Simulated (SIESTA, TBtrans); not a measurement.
# Transport through 21 atomic layers of Ge(001), Ge-terminated, between Pd(100) leads (relaxed at zero bias, lead layers held)

Aim: how much does the transmission of 21 atomic layers of Ge(001), Ge-terminated, between Pd(100) leads (relaxed at zero bias, lead layers held) hang on the level of theory, and what does each level cost? The current runs along the third cell vector; the first and last atoms are layers of the leads.

Method: PBE, numerical atomic orbitals (DZP), PseudoDojo norm-conserving files converted to PSML; other levels are named step by step, in the first sound run; inputs show where later runs differ, in SIESTA 5.4.2 and TBtrans 5.4.2.

In doubt: a PseudoDojo file used here is known to give poor structures and forces, which bears on pressures, cells, forces and phonons.

## 1. The starting structure

The cell holds 47 atoms: 26 Pd and 21 Ge. Cell: a = 3.940 Å, b = 3.940 Å, c = 56.890 Å, α = 90.0°, β = 90.0°, γ = 90.0°. Regions: left electrode layer, 8 atoms (8 Pd); scattering region, 31 atoms (10 Pd and 21 Ge); right electrode layer, 8 atoms (8 Pd). The structure's axis is c.

## 2. Relaxing the channel

Contact distances set the coupling to the leads, so they are relaxed before any transport step; the lead layers are held so that they stay copies of the electrode cell.

Input file RELAX.fdf:

```
SystemLabel RELAX
NumberOfAtoms 47
NumberOfSpecies 2
%block ChemicalSpeciesLabel
  1 46 Pd
  2 32 Ge
%endblock ChemicalSpeciesLabel
LatticeConstant 1.0 Ang
%block LatticeVectors
  3.940000 0.000000 0.000000
  0.000000 3.940000 0.000000
  0.000000 0.000000 56.890435
%endblock LatticeVectors
AtomicCoordinatesFormat Ang
%block AtomicCoordinatesAndAtomicSpecies
  0.000000 0.000000 0.985000 1
  1.970000 1.970000 0.985000 1
  1.970000 0.000000 2.955000 1
  0.000000 1.970000 2.955000 1
  0.000000 0.000000 4.925000 1
  1.970000 1.970000 4.925000 1
  1.970000 0.000000 6.895000 1
  0.000000 1.970000 6.895000 1
  0.000000 0.000000 8.865000 1
  1.970000 1.970000 8.865000 1
  1.970000 0.000000 10.835000 1
  0.000000 1.970000 10.835000 1
  0.000000 0.000000 12.637221 2
  1.970000 0.000000 14.119521 2
  1.970000 1.970000 15.601820 2
  0.000000 1.970000 17.084120 2
  0.000000 0.000000 18.566420 2
  1.970000 0.000000 20.048719 2
  1.970000 1.970000 21.531019 2
  0.000000 1.970000 23.013319 2
  0.000000 0.000000 24.495618 2
  1.970000 0.000000 25.977918 2
  1.970000 1.970000 27.460218 2
  0.000000 1.970000 28.942517 2
  0.000000 0.000000 30.424817 2
  1.970000 0.000000 31.907117 2
  1.970000 1.970000 33.389416 2
  0.000000 1.970000 34.871716 2
  0.000000 0.000000 36.354016 2
  1.970000 0.000000 37.836315 2
  1.970000 1.970000 39.318615 2
  0.000000 1.970000 40.800915 2
  0.000000 0.000000 42.283214 2
  1.970000 0.000000 44.085435 1
  0.000000 1.970000 44.085435 1
  0.000000 0.000000 46.055435 1
  1.970000 1.970000 46.055435 1
  1.970000 0.000000 48.025435 1
  0.000000 1.970000 48.025435 1
  0.000000 0.000000 49.995435 1
  1.970000 1.970000 49.995435 1
  1.970000 0.000000 51.965435 1
  0.000000 1.970000 51.965435 1
  0.000000 0.000000 53.935435 1
  1.970000 1.970000 53.935435 1
  1.970000 0.000000 55.905435 1
  0.000000 1.970000 55.905435 1
%endblock AtomicCoordinatesAndAtomicSpecies
XC.Functional GGA
XC.Authors PBE
PAO.BasisSize DZP
PAO.EnergyShift 0.01 Ry
PAO.SplitNorm 0.15
Mesh.Cutoff 200 Ry
ElectronicTemperature 1200 K
Spin non-polarized
MaxSCFIterations 100
SCF.MustConverge false
SCF.DM.Tolerance 0.001
SCF.H.Tolerance 0.01 eV
SCF.Mixer.Method Pulay
SCF.Mixer.Weight 0.1
SCF.Mixer.History 8
WriteMullikenPop 1
%block kgrid.MonkhorstPack
  3 0 0 0.0
  0 3 0 0.0
  0 0 1 0.0
%endblock kgrid.MonkhorstPack
MD.TypeOfRun Broyden
MD.Steps 14
MD.MaxForceTol 0.1 eV/Ang
MD.MaxDispl 0.15 Ang
Geometry.Must.Converge false
WriteForces true
WriteMDXmol true
%block Geometry.Constraints
  atom [1 -- 8]
  atom [40 -- 47]
%endblock Geometry.Constraints
```

Run with:

```sh
$ OMP_NUM_THREADS=1 mpirun -n 4 siesta RELAX.fdf > relax.out
```

The program printed:

```text
[set-up: chosen lines alone; mixer, timer, moment and ruler lines and repeats of a warning are left out throughout]
                           *  WELCOME TO SIESTA  *
reinit: Reading from file RELAX.fdf
reinit: System Label: RELAX
Semicore shell(s) with  8 electrons included in the valence for Pd
Semicore shell(s) with 10 electrons included in the valence for Ge
%block PAO.Basis                 # Define Basis set
# WARNING: This information might be incomplete!
Pd                    5                    # Species label, number of l-shells
 n=4   0   1                         # n, l, Nzeta
   2.568
   1.000
 n=5   0   2                         # n, l, Nzeta
   7.504      5.540
   1.000      1.000
 n=4   1   1                         # n, l, Nzeta
   2.914
   1.000
 n=5   1   1                         # n, l, Nzeta
   7.504
   1.000
 n=4   2   2                         # n, l, Nzeta
   4.908      3.224
   1.000      1.000
Ge                    4                    # Species label, number of l-shells
 n=4   0   2                         # n, l, Nzeta
   5.264      3.748
   1.000      1.000
 n=4   1   2                         # n, l, Nzeta
   6.996      5.083
   1.000      1.000
 n=3   2   1                         # n, l, Nzeta
   2.782
   1.000
 n=4   2   1                         # n, l, Nzeta
   6.996
   1.000
%endblock PAO.Basis
siesta: System type = bulk
initatomlists: Number of atoms, orbitals, and projectors:     47   872   846
redata: Spin configuration                          = none
redata: Mesh Cutoff                                 =   200.0000 Ry
redata: Max. number of SCF Iter                     =      100
Total number of electrons:   762.000000
siesta: k-grid: Number of k-points = 5
  [ 1 -- 8 ]
  [ 40 -- 47 ]
                        Begin Broyden opt. move =      0
Attempting to read DM from file... Failed...
InitMesh: MESH = 36 x 36 x 486 = 629856
InitMesh: Mesh cutoff (required, used) =   200.000   201.695 Ry
[...]
iscf     Eharris(eV)        E_KS(eV)     FreeEng(eV)     dDmax    Ef(eV) dHmax(eV)
   scf:    1  -143180.899876  -145659.932837  -145661.192545  0.936532 -4.642159286.755368
   scf:    2  5011936.758614  1544125.390648  1544125.019909 98.523608  2.747083**********
   scf:    3  -173977.283917  -145968.356111  -145969.724118 98.536374 -4.064061216.359204
   scf:    4  -146148.319358  -146722.442327  -146724.075224  0.260435 -4.208070 84.634561
   scf:    5  -146559.040901  -146782.962207  -146784.528612  0.188023 -4.313618 36.268601
   scf:    6  -146661.093592  -146760.301214  -146761.902524  0.065326 -4.328131 82.951999
   scf:    7  -146836.022535  -146830.217856  -146831.842764  0.052848 -4.339760 23.423863
   scf:    8  -146829.037385  -146836.480635  -146838.131589  0.051139 -4.369835 25.114920
   scf:    9  -146826.945773  -146840.383628  -146842.076876  0.066335 -4.429048 18.913366
   scf:   10  -146833.898933  -146841.194248  -146842.879193  0.021117 -4.430860 18.754138
   scf:   11  -146844.583332  -146843.106120  -146844.794422  0.018384 -4.451693 15.950084
   scf:   12  -146844.145261  -146845.824242  -146847.508460  0.017683 -4.457813  4.681240
[... 180 or more further cycles, with the geometry moves between them ...]
   scf:    7  -146842.493520  -146846.297615  -146847.924116  0.033267 -4.480051  5.311000
   scf:    8  -146847.144664  -146846.900457  -146848.527515  0.006940 -4.480293  2.195826
   scf:    9  -146846.735864  -146846.863671  -146848.491070  0.002790 -4.477246  2.842945
   scf:   10  -146846.931197  -146846.929040  -146848.556205  0.002568 -4.475292  1.535837
   scf:   11  -146846.971859  -146846.965635  -146848.593786  0.001454 -4.476201  0.245804
   scf:   12  -146846.965833  -146846.966288  -146848.594689  0.000475 -4.476124  0.065095
   scf:   13  -146846.963806  -146846.965553  -146848.593897  0.000363 -4.476192  0.241612
   scf:   14  -146846.966878  -146846.966547  -146848.594757  0.000277 -4.476252  0.048349
   scf:   15  -146846.966246  -146846.966436  -146848.594747  0.000100 -4.476198  0.054236
   scf:   16  -146846.966479  -146846.966489  -146848.594798  0.000094 -4.476206  0.010086
   scf:   17  -146846.966459  -146846.966481  -146848.594794  0.000058 -4.476231  0.018587
   scf:   18  -146846.966499  -146846.966494  -146848.594801  0.000036 -4.476223  0.009809
SCF Convergence by DM+H criterion
max |DM_out - DM_in|         :     0.0000357848
max |H_out - H_in|      (eV) :     0.0098089038
SCF cycle converged after 18 iterations
[...]
siesta: E_KS(eV) =          -146846.9665
[...]
Max    0.098170    constrained
[...]
outcoor: Relaxed atomic coordinates (Ang):
[...]
siesta: Final energy (eV):
siesta:  Band Struct. =  -21846.650517
siesta:       Kinetic =   70476.714856
siesta:       Hartree =  463554.333476
siesta:         Edftu =       0.000000
siesta:       Eso     =       0.000000
siesta:    Ext. field =       0.000000
siesta:         Exch. =  -25932.817985
siesta:         Corr. =   -1505.832688
siesta:     Bulk bias =       0.000000
siesta:   Exch.-corr. =  -27438.650673
siesta:  Ion-electron = -998733.891208
siesta:       Ion-ion =  345294.527055
siesta:       Ekinion =       0.000000
siesta: D3 dispersion =       0.000000
siesta:         Total = -146846.966494
siesta:         Fermi =      -4.476223
[...]
WARNING: BASIS_ENTHALPY and BASIS_HARRIS_ENTHALPY files are deprecated. They will be removed in future releases.
[...]
Job completed
Job completed
```

The job ended after 21 min (4 MPI ranks of Arm Neoverse V1, shared host; peak memory 1.3 GiB).

Relaxation path:

```tsv
step	energy less that of the first step (eV)
1	0.0000
2	-0.2120
3	-0.5972
4	-0.6033
5	-0.6443
6	-0.6198
7	-0.6549
```

The atoms that moved most (Å):

```tsv
atom	dx	dy	dz	length
Ge33	0.000	0.000	0.231	0.231
Ge13	0.000	0.000	-0.231	0.231
Pd12	0.000	0.000	0.062	0.062
Pd34	0.000	0.000	-0.061	0.061
Ge30	0.000	0.000	-0.049	0.049
Ge16	0.000	0.000	0.048	0.048
Ge32	0.000	0.000	-0.036	0.036
Ge14	0.000	0.000	0.036	0.036
```

Numbers from this step:

```
free energy                            : -146848.5948 eV
Fermi energy                           : -4.476 eV
orbitals                               : 872
largest force component on a free atom : 0.09817 eV/Å
geometry steps                         : 8
```

The path lists 7 of the run's 8 geometries; the energy of the last one is missing from the table. From the first geometry to the last the energy changes by -0.666 eV.

## 3. One principal layer of the lead

This step: PBE, numerical atomic orbitals (DZP), PseudoDojo norm-conserving files converted to PSML; periodic bulk run (SIESTA 5.4.2).

System of this step: principal layer of the lead. The cell holds 8 atoms: 8 Pd. Cell: a = 3.940 Å, b = 3.940 Å, c = 7.880 Å, α = 90.0°, β = 90.0°, γ = 90.0°. The structure's axis is c.

The half-infinite leads enter through self-energies, which come from the Hamiltonian of one bulk principal layer. This run also gives the lead's Fermi level, to which the junction is matched.

Input file ELEC.fdf:

```
SystemLabel ELEC
NumberOfAtoms 8
NumberOfSpecies 2
%block ChemicalSpeciesLabel
  1 46 Pd
  2 32 Ge
%endblock ChemicalSpeciesLabel
LatticeConstant 1.0 Ang
%block LatticeVectors
  3.940000 0.000000 0.000000
  0.000000 3.940000 0.000000
  0.000000 0.000000 7.880000
%endblock LatticeVectors
AtomicCoordinatesFormat Ang
%block AtomicCoordinatesAndAtomicSpecies
  0.000000 0.000000 0.985000 1
  1.970000 1.970000 0.985000 1
  1.970000 0.000000 2.955000 1
  0.000000 1.970000 2.955000 1
  0.000000 0.000000 4.925000 1
  1.970000 1.970000 4.925000 1
  1.970000 0.000000 6.895000 1
  0.000000 1.970000 6.895000 1
%endblock AtomicCoordinatesAndAtomicSpecies
XC.Functional GGA
XC.Authors PBE
PAO.BasisSize DZP
PAO.EnergyShift 0.01 Ry
PAO.SplitNorm 0.15
Mesh.Cutoff 300 Ry
ElectronicTemperature 300 K
Spin non-polarized
MaxSCFIterations 200
SCF.MustConverge true
SCF.DM.Tolerance 0.0001
SCF.H.Tolerance 0.001 eV
SCF.Mixer.Method Pulay
SCF.Mixer.Weight 0.05
SCF.Mixer.History 10
WriteMullikenPop 1
%block kgrid.MonkhorstPack
  6 0 0 0.0
  0 6 0 0.0
  0 0 12 0.0
%endblock kgrid.MonkhorstPack
Diag.ParallelOverK true
TS.HS.Save true
TS.DE.Save true
```

Run with:

```sh
$ OMP_NUM_THREADS=1 mpirun -n 4 siesta ELEC.fdf > periodic.lead.out
```

The program printed:

```text
[set-up: chosen lines alone; mixer, timer, moment and ruler lines and repeats of a warning are left out throughout]
                           *  WELCOME TO SIESTA  *
reinit: Reading from file ELEC.fdf
reinit: System Label: ELEC
Semicore shell(s) with  8 electrons included in the valence for Pd
Semicore shell(s) with 10 electrons included in the valence for Ge
%block PAO.Basis                 # Define Basis set
# WARNING: This information might be incomplete!
Pd                    5                    # Species label, number of l-shells
 n=4   0   1                         # n, l, Nzeta
   2.568
   1.000
 n=5   0   2                         # n, l, Nzeta
   7.504      5.540
   1.000      1.000
 n=4   1   1                         # n, l, Nzeta
   2.914
   1.000
 n=5   1   1                         # n, l, Nzeta
   7.504
   1.000
 n=4   2   2                         # n, l, Nzeta
   4.908      3.224
   1.000      1.000
Ge                    4                    # Species label, number of l-shells
 n=4   0   2                         # n, l, Nzeta
   5.264      3.748
   1.000      1.000
 n=4   1   2                         # n, l, Nzeta
   6.996      5.083
   1.000      1.000
 n=3   2   1                         # n, l, Nzeta
   2.782
   1.000
 n=4   2   1                         # n, l, Nzeta
   6.996
   1.000
%endblock PAO.Basis
siesta: System type = bulk
initatomlists: Number of atoms, orbitals, and projectors:      8   152   144
redata: Spin configuration                          = none
redata: Mesh Cutoff                                 =   300.0000 Ry
redata: Max. number of SCF Iter                     =      200
Total number of electrons:   144.000000
siesta: k-grid: Number of k-points = 240
Attempting to read DM from file... Failed...
InitMesh: MESH = 48 x 48 x 90 = 207360
InitMesh: Mesh cutoff (required, used) =   300.000   360.524 Ry
[...]
iscf     Eharris(eV)        E_KS(eV)     FreeEng(eV)     dDmax    Ef(eV) dHmax(eV)
   scf:    1   -29449.900845   -29485.222995   -29485.285939  0.466732 -4.843075  2.672730
   scf:    2   -29485.963507   -29485.601126   -29485.664172  0.018987 -4.930844  2.334484
   scf:    3   -29487.251231   -29486.800600   -29486.865350  0.127716 -5.539849  0.021585
   scf:    4   -29486.800682   -29486.800643   -29486.865622  0.000883 -5.546172  0.015692
   scf:    5   -29486.800365   -29486.800557   -29486.866053  0.003224 -5.557837  0.002784
   scf:    6   -29486.800521   -29486.800540   -29486.866061  0.000505 -5.558334  0.000918
   scf:    7   -29486.800494   -29486.800517   -29486.866062  0.000290 -5.558858  0.000614
   scf:    8   -29486.800520   -29486.800519   -29486.866062  0.000010 -5.558875  0.000566
SCF Convergence by DM+H criterion
max |DM_out - DM_in|         :     0.0000098119
max |H_out - H_in|      (eV) :     0.0005663599
SCF cycle converged after 8 iterations
[...]
siesta: E_KS(eV) =           -29486.8005
[...]
Max    0.006388    constrained
[...]
siesta: Final energy (eV):
siesta:  Band Struct. =   -4726.728724
siesta:       Kinetic =    9874.351514
siesta:       Hartree =    5747.462813
siesta:         Edftu =       0.000000
siesta:       Eso     =       0.000000
siesta:    Ext. field =       0.000000
siesta:         Exch. =   -4340.815987
siesta:         Corr. =    -261.009015
siesta:     Bulk bias =       0.000000
siesta:   Exch.-corr. =   -4601.825001
siesta:  Ion-electron =  -22291.299444
siesta:       Ion-ion =  -18215.490399
siesta:       Ekinion =       0.000000
siesta: D3 dispersion =       0.000000
siesta:         Total =  -29486.800519
siesta:         Fermi =      -5.558875
[...]
WARNING: BASIS_ENTHALPY and BASIS_HARRIS_ENTHALPY files are deprecated. They will be removed in future releases.
[...]
Mulliken Atomic Populations:
Atom #   charge [q] valence [e]  Species
     1    -0.000000   18.000000  Pd
     2    -0.000000   18.000000  Pd
     3    -0.000000   18.000000  Pd
     4    -0.000000   18.000000  Pd
     5     0.000000   18.000000  Pd
     6     0.000000   18.000000  Pd
     7     0.000000   18.000000  Pd
     8     0.000000   18.000000  Pd
--------------------
 Total     0.000000
[...]
Job completed
Job completed
```

Elapsed: 19 s, on 4 MPI ranks; peak memory 0.84 GiB.

This step gave:

```
free energy                                    : -29486.8661 eV
Fermi energy                                   : -5.559 eV
orbitals                                       : 152
largest coupling past the next principal layer : 0 eV
```

SIESTA lists orbital radii in bohr. The longest on the lead's atoms, 7.50 bohr, is 3.97 Å, so two such orbitals overlap up to 7.94 Å; the nearest atoms of layers two apart are 10.05 Å apart. The projectors of the pseudopotentials let the Hamiltonian reach a little farther than the overlap.

The open system couples each principal layer to its neighbours alone. The stored Hamiltonian has no element past the next layer.

[end of part 1 of 3]

[Logs are printed without paths, hosts, clocks, repeated set-up lines and the standing remarks that a program may print on its own settings, such as how far it seeks lower states.]

[Hosts, paths, dates, database ids (printed as entryN), source tags and the programs' standing remarks are cut or masked in the printed files.]

[The hand estimate by Mott's formula is printed only where it lies within 25 % of the full integral.]
